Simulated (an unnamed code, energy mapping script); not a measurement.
# GdTe in the rock-salt structure: exchange couplings from total energies, part 2 of 3

How strongly do the moments of GdTe in the rock-salt structure couple under PBEsol+U (1.98 eV)? The plan is to run several orders and fit a Heisenberg model.

PBEsol with U = 1.98 eV on Gd f, ortho-atomic projectors; plane waves, U on orthogonalised atomic orbitals unless named otherwise, collinear spin, no spin–orbit coupling.

So far. Step 4 (Order 1: parallel, cell A of 4 atoms): The run ends ferromagnetic.

## 5. Order 2: compensated +−, cell A of 4 atoms

This order reverses 8 of the 12 neighbours at 4.34 Å and 0 of the 6 neighbours at 6.14 Å, counted for an average magnetic atom.

Input file input.yaml:

```yaml
crystal:
  lattice:
    - [0.0, -3.069465615, -3.069465615]
    - [0.0, 3.069465615, -3.069465615]
    - [6.13893123, 0.0, 0.0]
  atoms:
    - { symbol: Gd, position: [0.5, 0.5, 0.5], spin: 7.0 }
    - { symbol: Gd, position: [0.0, 0.0, 0.0], spin: -7.0 }
    - { symbol: Te, position: [0.5, 0.5, 0.0] }
    - { symbol: Te, position: [0.0, 0.0, 0.5] }
magnetization:
  spin_polarized: true
kpoints:
  mp_grid: { grid: [7, 7, 5] }
hamiltonian:
  xc: pbesol
  hubbard:
    sites:
      - { species: Gd, l: f, u_eff: 1.98 }
      - { site: 0, l: f, u_eff: 1.98, starting_ns: [{ spin: up, occupation_matrix: gd1_major }, { spin: down, occupation_matrix: gd1_minor }] }
      - { site: 1, l: f, u_eff: 1.98, starting_ns: [{ spin: up, occupation_matrix: gd1_minor }, { spin: down, occupation_matrix: gd1_major }] }
    projectors: ortho-atomic
    occupation_matrices:
      gd1_major:
        matrix:
          - [0.999, 0.0, 0.0, 0.0, 0.0, 0.0, 0.0]
          - [0.0, 0.999, 0.0, 0.0, 0.0, 0.0, 0.0]
          - [0.0, 0.0, 0.999, 0.0, 0.0, 0.0, 0.0]
          - [0.0, 0.0, 0.0, 0.999, 0.0, 0.0, 0.0]
          - [0.0, 0.0, 0.0, 0.0, 0.999, 0.0, 0.0]
          - [0.0, 0.0, 0.0, 0.0, 0.0, 0.999, 0.0]
          - [0.0, 0.0, 0.0, 0.0, 0.0, 0.0, 0.999]
      gd1_minor:
        matrix:
          - [0.028, 0.0, 0.0, 0.0, 0.0, 0.0, 0.0]
          - [0.0, 0.019, 0.0, 0.0, 0.0, -0.007, 0.0]
          - [0.0, 0.0, 0.019, 0.0, 0.0, 0.0, 0.007]
          - [0.0, 0.0, 0.0, 0.013, 0.0, 0.0, 0.0]
          - [0.0, 0.0, 0.0, 0.0, 0.018, 0.0, 0.0]
          - [0.0, -0.007, 0.0, 0.0, 0.0, 0.023, 0.0]
          - [0.0, 0.0, 0.007, 0.0, 0.0, 0.0, 0.023]
scf:
  occupations: { method: fermi_dirac, width: 0.05 }
output:
  eigenvalues: true
  write_density: true
  write_potential: true
  elf: true
  volumetric_format: npy
```

Launch:

```console
$ dft run input.yaml --threads 4 --pin off --max-ram 8192MiB --backend cpu --events-out ev --progress --plain --runs-dir out
```

Numbers of over 12 decimals in the logs are rounded to 6 here.

The program printed:

```text
[...]
Crystal: 4 atoms, lattice volume = 115.677 Å³
Basis set: ecut = 420 eV, 2277 PW (Γ)
Bands: 50, of which v1, the nominal top of the filled ones, is band 34 counted from 1 (33 counted from 0)
Symmetry: 8 space group operations
k-points: 48 of 245
[...]
Starting moments: Σ|m| = 14 μB on 2 of 4 sites
[...]
the translation (0.5, 0.5, 0.5) carries every atom to within crystal.symmetry.tolerance of an atom of its element with the starting moment reversed, but both spin channels are solved: the dense FFT box has an odd point count along it
SCF iter   1: F=—  HF=-32266.179453 eV  |F-HF|=—  |Δ(HF+E_count)|=         —  Δρ=4.21e-2 (↑4.21e-2 ↓4.21e-2)  dr2=1.17e1  dr2_m=1.58e-1  M=-0.000 μB ∫|m|=12.812 μB  β_m=0.30  ethr=3.10e-3  ⟨swp⟩=5.4  Hψ=16893  notcnv=0  defer=28
[...]
SCF iter  15: F=-32264.452901 eV  HF=-32264.452901 eV  |F-HF|=5.14e-9  |Δ(HF+E_count)|=   6.66e-8  Δρ=2.51e-6 (↑2.51e-6 ↓2.23e-6)  dr2=2.02e-8  dr2_m=1.94e-9  M=-0.000 μB ∫|m|=14.267 μB  ethr=1.47e-10  ⟨swp⟩=10.0  Hψ=15643  notcnv=0
SCF 1 converged in 15 iterations: F = -32264.452901 eV  dr2 = 2.02e-8
[...]
SCF converged after 15 iterations
Magnetization: -0.0000 μB (34.0000 up, 34.0000 down)
Absolute magnetization: 14.2679 μB (∫|ρ↑−ρ↓|, with the PAW one-centre terms)
[...]
Per-site moments (μB) at R_I (Å): [(6.984874, 1.266155), (-6.984879, 1.266155), (0.010213, 1.266155), (-0.010213, 1.266155)]
Free energy (F): -32264.452901 eV
[...]
Internal energy: -32264.426598 eV  (E = F + TS)
E sigma→0 (E₀):  -32264.439749 eV
Entropy (-TS):   -0.026302 eV (-6.576 meV/atom)
Fermi energy:    13.447698 eV
[...]
--- Specified on-site occupations, and those of the state reported ---
  electrons in the specified blocks: 14.2720 specified, 14.2825 found
[...]
--- Band table (eV; the first three rows and the last of 96) ---
  k-point 0 ↑: bands = [... 30 lower, 11.3562, 11.3567, 11.3567, 11.5607, 13.2975, 13.2975, 13.3671, 13.9120, ... 12 higher]
  k-point 1 ↑: bands = [... 30 lower, 10.4180, 11.1025, 11.1025, 11.6680, 13.1184, 13.6643, 13.6643, 13.9135, ... 12 higher]
  k-point 2 ↑: bands = [... 30 lower, 10.4711, 10.7516, 10.7516, 11.9417, 12.6574, 13.8951, 13.8951, 13.9146, ... 12 higher]
  k-point 47 ↓: bands = [... 30 lower, 9.3242, 9.3901, 9.5891, 13.4304, 13.4363, 13.9599, 13.9603, 13.9754, ... 12 higher]
Occupation matrices written to <dir>
```

Run time: 13 s. Hardware: 4 threads of Arm Neoverse V2, shared host; peak memory 0.8 GiB.

Spin moment in the sphere by atom:

| atom | spin moment in the sphere (μB) |
| --- | --- |
| Gd1 | 6.98 |
| Gd2 | -6.98 |
| Te3 | 0.01 |
| Te4 | -0.01 |

The run ends antiferromagnetic, 8.20 meV a magnetic atom below the parallel order of its cell (energies taken at zero occupation width, not the printed F).

Spin density in the ac plane of the conventional cell at fractional y = 0.000, with atoms of Gd and Te within 0.2 Å of it.

Ten even steps from '_' (-12 e/Å³) to '@' (13 e/Å³), each cell a mean:
```
..--============================::
==================================
==================================
==================================
==================================
==================================
==============++++++++============
============++**%%##++============
============++##@@%%++============
============++++##**++============
==============++++++==============
==================================
==================================
==================================
==================================
--==============================--
__--============================..
```
Columns run along a (6.1 Å), rows up along c (6.1 Å), edges of the conventional cell, whose origin can differ from the input's. Atoms in or near the plane, at fractional coordinates: Gd at (0.50, 0.50), Gd at (0.00, 0.00), Te at (0.00, 0.50), Te at (0.50, 0.00).

ELF in the ac plane of the conventional cell at fractional y = 0.000, with atoms of Gd and Te within 0.2 Å of it. It is the smooth field of the valence electrons, not physical close to the nuclei.

Ten even steps from '_' (0.02) to '@' (0.80), each cell a mean:
```
##@@%%::==##++::____==##**::++@@%%
@@@@++..--##**==--==**##**..--##@@
**==::..--**####**######++....--++
::::....::==++********++--......::
****++==::....::::::......--++****
**####**::..::==++++--....++######
--++####--..++@@@@@@##--..**##**==
__::++##--::%%@@##%%@@++::**##==__
....++##----%%@@==##@@++::****--__
..--**##--::##@@@@@@@@==::**##==::
++**####--..--##%%%%++::..++##**++
######++::....::--::......==**####
====--::::::----------::::::----==
--::....::++##########**==......::
%%##--..--####**++++####++..::++%%
@@@@##::==##**--..::++##**::==@@@@
==@@%%--==##++..____--****::**@@##
```
Columns run along a (6.1 Å), rows up along c (6.1 Å), edges of the conventional cell, whose origin can differ from the input's. Atoms in or near the plane, at fractional coordinates: Gd at (0.50, 0.50), Gd at (0.00, 0.00), Te at (0.00, 0.50), Te at (0.50, 0.00).

## 6. Order 3: parallel, cell B of 4 atoms

A new cell needs its own zero of energy.

This run holds the same structure in another cell (c 6.139 → 7.519 Å, α 90.0 → 73.2°, β 90.0 → 73.2°, γ 90.0 → 60.0°).

Changes to input.yaml since step 5:

```diff
@@ -3,9 +3,9 @@
     - [0.0, -3.069465615, -3.069465615]
-    - [0.0, 3.069465615, -3.069465615]
-    - [6.13893123, 0.0, 0.0]
+    - [-3.069465615, 0.0, -3.069465615]
+    - [3.069465615, 3.069465615, -6.13893123]
   atoms:
     - { symbol: Gd, position: [0.5, 0.5, 0.5], spin: 7.0 }
-    - { symbol: Gd, position: [0.0, 0.0, 0.0], spin: -7.0 }
-    - { symbol: Te, position: [0.5, 0.5, 0.0] }
-    - { symbol: Te, position: [0.0, 0.0, 0.5] }
+    - { symbol: Gd, position: [0.0, 0.0, 0.0], spin: 7.0 }
+    - { symbol: Te, position: [0.75, 0.75, 0.75] }
+    - { symbol: Te, position: [0.25, 0.25, 0.25] }
 magnetization:
@@ -13,3 +13,3 @@
 kpoints:
-  mp_grid: { grid: [7, 7, 5] }
+  mp_grid: { grid: [9, 9, 9] }
 hamiltonian:
@@ -20,3 +20,3 @@
       - { site: 0, l: f, u_eff: 1.98, starting_ns: [{ spin: up, occupation_matrix: gd1_major }, { spin: down, occupation_matrix: gd1_minor }] }
-      - { site: 1, l: f, u_eff: 1.98, starting_ns: [{ spin: up, occupation_matrix: gd1_minor }, { spin: down, occupation_matrix: gd1_major }] }
+      - { site: 1, l: f, u_eff: 1.98, starting_ns: [{ spin: up, occupation_matrix: gd1_major }, { spin: down, occupation_matrix: gd1_minor }] }
     projectors: ortho-atomic
@@ -45,5 +45 @@
   eigenvalues: true
-  write_density: true
-  write_potential: true
-  elf: true
-  volumetric_format: npy
```

The program printed:

```text
[...]
Crystal: 4 atoms, lattice volume = 115.677 Å³
Basis set: ecut = 420 eV, 2297 PW (Γ)
Bands: 50, of which v1, the nominal top of the filled ones, is band 34 counted from 1 (33 counted from 0)
Symmetry: 8 space group operations
k-points: 205 of 729
[...]
Starting moments: Σ|m| = 14 μB on 2 of 4 sites
[...]
k-point 1 ↑: bands = [... 30 lower, 6.9334, 6.9334, 6.9339, 6.9358, 7.3074, 9.2961, 9.2961, 11.2552, ... 12 higher]
  k-point 2 ↑: bands = [... 30 lower, 6.9301, 6.9301, 6.9340, 6.9356, 7.6198, 9.4189, 9.4189, 10.6287, ... 12 higher]
  k-point 204 ↓: bands = [... 30 lower, 13.9386, 13.9464, 13.9530, 13.9537, 13.9670, 13.9681, 14.0306, 14.0314, ... 12 higher]
Occupation matrices written to <dir>
[key lines of the parts left out:]
SCF converged after 16 iterations
Magnetization: 14.0870 μB (41.0435 up, 26.9565 down)
Free energy (F): -32264.440196 eV
Fermi energy:    13.441320 eV
```

Run time: 63 s. Hardware: 4 threads; peak memory 2 GiB.

The run ends ferromagnetic. For each magnetic atom its energy differs from the parallel run of the first cell by -2.10 meV, an error that one common reference would have brought in.

## 7. Run 4 (compensated +−; cell B, 4 atoms)

This order reverses 6 of the 12 neighbours at 4.34 Å and 6 of the 6 neighbours at 6.14 Å, counted for an average magnetic atom.

Changes to input.yaml since step 6:

```diff
@@ -7,3 +7,3 @@
     - { symbol: Gd, position: [0.5, 0.5, 0.5], spin: 7.0 }
-    - { symbol: Gd, position: [0.0, 0.0, 0.0], spin: 7.0 }
+    - { symbol: Gd, position: [0.0, 0.0, 0.0], spin: -7.0 }
     - { symbol: Te, position: [0.75, 0.75, 0.75] }
@@ -20,3 +20,3 @@
       - { site: 0, l: f, u_eff: 1.98, starting_ns: [{ spin: up, occupation_matrix: gd1_major }, { spin: down, occupation_matrix: gd1_minor }] }
-      - { site: 1, l: f, u_eff: 1.98, starting_ns: [{ spin: up, occupation_matrix: gd1_major }, { spin: down, occupation_matrix: gd1_minor }] }
+      - { site: 1, l: f, u_eff: 1.98, starting_ns: [{ spin: up, occupation_matrix: gd1_minor }, { spin: down, occupation_matrix: gd1_major }] }
     projectors: ortho-atomic
```

The program printed:

```text
[...]
Crystal: 4 atoms, lattice volume = 115.677 Å³
Basis set: ecut = 420 eV, 2297 PW (Γ)
Bands: 50, of which v1, the nominal top of the filled ones, is band 34 counted from 1 (33 counted from 0)
Symmetry: 4 space group operations
k-points: 205 of 729
[...]
Starting moments: Σ|m| = 14 μB on 2 of 4 sites
[...]
k-point 1 ↑: bands = [... 30 lower, 11.1017, 11.2343, 11.2343, 13.3043, 13.3258, 13.3258, 13.9445, 13.9966, ... 12 higher]
  k-point 2 ↑: bands = [... 30 lower, 10.5476, 10.9455, 10.9455, 13.3020, 13.4322, 13.4322, 13.9850, 13.9850, ... 12 higher]
  k-point 204 ↓: bands = [... 30 lower, 9.3566, 9.5819, 9.7252, 13.0777, 13.7902, 13.9114, 13.9466, 13.9582, ... 12 higher]
Occupation matrices written to <dir>
[key lines of the parts left out:]
SCF converged after 14 iterations
Magnetization: 0.0000 μB (34.0000 up, 34.0000 down)
Free energy (F): -32264.509217 eV
Fermi energy:    13.415517 eV
```

The job ended after 26 s (4 threads; peak memory 1.8 GiB; 1.7 min of CPU time).

The run ends antiferromagnetic, 35.54 meV a magnetic atom below the parallel order of its cell (energies taken at zero occupation width, not the printed F).

## 8. Order 5: parallel, cell C of 6 atoms

A new cell needs its own zero of energy.

Changes to input.yaml since step 7:

```diff
@@ -2,10 +2,12 @@
   lattice:
-    - [0.0, -3.069465615, -3.069465615]
+    - [0.0, 3.069465615, 3.069465615]
     - [-3.069465615, 0.0, -3.069465615]
-    - [3.069465615, 3.069465615, -6.13893123]
+    - [-6.13893123, -6.13893123, 6.13893123]
   atoms:
-    - { symbol: Gd, position: [0.5, 0.5, 0.5], spin: 7.0 }
-    - { symbol: Gd, position: [0.0, 0.0, 0.0], spin: -7.0 }
-    - { symbol: Te, position: [0.75, 0.75, 0.75] }
-    - { symbol: Te, position: [0.25, 0.25, 0.25] }
+    - { symbol: Gd, position: [0.0, 0.0, 0.0], spin: 7.0 }
+    - { symbol: Gd, position: [0.333333333, 0.666666667, 0.666666667], spin: 7.0 }
+    - { symbol: Gd, position: [0.666666667, 0.333333333, 0.333333333], spin: 7.0 }
+    - { symbol: Te, position: [0.666666667, 0.333333333, 0.833333333] }
+    - { symbol: Te, position: [0.0, 0.0, 0.5] }
+    - { symbol: Te, position: [0.333333333, 0.666666667, 0.166666667] }
 magnetization:
@@ -13,3 +15,3 @@
 kpoints:
-  mp_grid: { grid: [9, 9, 9] }
+  mp_grid: { grid: [8, 8, 3] }
 hamiltonian:
@@ -20,3 +22,4 @@
       - { site: 0, l: f, u_eff: 1.98, starting_ns: [{ spin: up, occupation_matrix: gd1_major }, { spin: down, occupation_matrix: gd1_minor }] }
-      - { site: 1, l: f, u_eff: 1.98, starting_ns: [{ spin: up, occupation_matrix: gd1_minor }, { spin: down, occupation_matrix: gd1_major }] }
+      - { site: 1, l: f, u_eff: 1.98, starting_ns: [{ spin: up, occupation_matrix: gd1_major }, { spin: down, occupation_matrix: gd1_minor }] }
+      - { site: 2, l: f, u_eff: 1.98, starting_ns: [{ spin: up, occupation_matrix: gd1_major }, { spin: down, occupation_matrix: gd1_minor }] }
     projectors: ortho-atomic
```

The program printed:

```text
[...]
Crystal: 6 atoms, lattice volume = 173.516 Å³
Basis set: ecut = 420 eV, 3401 PW (Γ)
Bands: 74, of which v1, the nominal top of the filled ones, is band 51 counted from 1 (50 counted from 0)
Symmetry: 12 space group operations
k-points: 57 of 192
[...]
Starting moments: Σ|m| = 21 μB on 3 of 6 sites
[...]
k-point 0 ↑: bands = [... 47 lower, 6.9158, 6.9184, 6.9199, 6.9199, 8.0548, 8.0548, 9.6161, 9.6161, ... 19 higher]
  k-point 1 ↑: bands = [... 47 lower, 6.9114, 6.9186, 6.9193, 6.9204, 7.3020, 9.2335, 9.2933, 9.2933, ... 19 higher]
  k-point 2 ↑: bands = [... 47 lower, 6.9127, 6.9145, 6.9150, 6.9158, 8.0437, 8.0706, 9.4884, 9.5070, ... 19 higher]
  k-point 56 ↓: bands = [... 47 lower, 13.9417, 13.9431, 13.9483, 13.9536, 13.9555, 13.9590, 13.9602, 14.0224, ... 19 higher]
Occupation matrices written to <dir>
[key lines of the parts left out:]
SCF converged after 15 iterations
Magnetization: 21.2213 μB (61.6106 up, 40.3894 down)
Free energy (F): -48396.653711 eV
Fermi energy:    13.417684 eV
```

The job ended after 35 s (4 threads; peak memory 1.4 GiB; 2.2 min of CPU time).

The run ends ferromagnetic. For each magnetic atom its energy differs from the parallel run of the first cell by 0.63 meV, an error that one common reference would have brought in.

## 9. Uncompensated ++− start in cell C (6 atoms)

This order reverses 4 of the 12 neighbours at 4.34 Å and 4 of the 6 neighbours at 6.14 Å, counted for an average magnetic atom.

Changes to input.yaml since step 8:

```diff
@@ -8,3 +8,3 @@
     - { symbol: Gd, position: [0.333333333, 0.666666667, 0.666666667], spin: 7.0 }
-    - { symbol: Gd, position: [0.666666667, 0.333333333, 0.333333333], spin: 7.0 }
+    - { symbol: Gd, position: [0.666666667, 0.333333333, 0.333333333], spin: -7.0 }
     - { symbol: Te, position: [0.666666667, 0.333333333, 0.833333333] }
@@ -23,3 +23,3 @@
       - { site: 1, l: f, u_eff: 1.98, starting_ns: [{ spin: up, occupation_matrix: gd1_major }, { spin: down, occupation_matrix: gd1_minor }] }
-      - { site: 2, l: f, u_eff: 1.98, starting_ns: [{ spin: up, occupation_matrix: gd1_major }, { spin: down, occupation_matrix: gd1_minor }] }
+      - { site: 2, l: f, u_eff: 1.98, starting_ns: [{ spin: up, occupation_matrix: gd1_minor }, { spin: down, occupation_matrix: gd1_major }] }
     projectors: ortho-atomic
```

The program printed:

```text
[...]
Crystal: 6 atoms, lattice volume = 173.516 Å³
Basis set: ecut = 420 eV, 3401 PW (Γ)
Bands: 74, of which v1, the nominal top of the filled ones, is band 51 counted from 1 (50 counted from 0)
Symmetry: 4 space group operations
k-points: 57 of 192
[...]
Starting moments: Σ|m| = 21 μB on 3 of 6 sites
[...]
k-point 1 ↑: bands = [... 47 lower, 9.3432, 10.2244, 10.2244, 10.5806, 10.9797, 10.9797, 13.2080, 13.3243, ... 19 higher]
  k-point 2 ↑: bands = [... 47 lower, 9.5337, 9.7273, 9.8628, 10.4320, 10.9357, 11.0114, 13.1011, 13.4668, ... 19 higher]
  k-point 56 ↓: bands = [... 47 lower, 12.9841, 13.8140, 13.9086, 13.9279, 13.9487, 13.9499, 13.9534, 13.9596, ... 19 higher]
Occupation matrices written to <dir>
[key lines of the parts left out:]
SCF converged after 16 iterations
Magnetization: 7.0711 μB (54.5355 up, 47.4645 down)
Free energy (F): -48396.695499 eV
Fermi energy:    13.420051 eV
```

It took 36 s on 4 threads; peak memory 1.5 GiB.

The run ends ferrimagnetic, 14.15 meV a magnetic atom below the parallel order of its cell (energies taken at zero occupation width, not the printed F).

(Continued in part 3 of 3.)

[Logs and program files are shortened in this print: banners, set-up blocks, solver, clock and traceback lines can be left out without a mark of their own.]

[Logs are printed without paths, hosts, clocks, repeated set-up lines and the standing remarks that a program may print on its own settings, such as how far it seeks lower states.]

[Hosts, paths, dates, database ids (printed as entryN), source tags and the programs' standing remarks are cut or masked in the printed files.]

[Where a cell is said to come from a database of computed structures, the database is the Materials Project.]
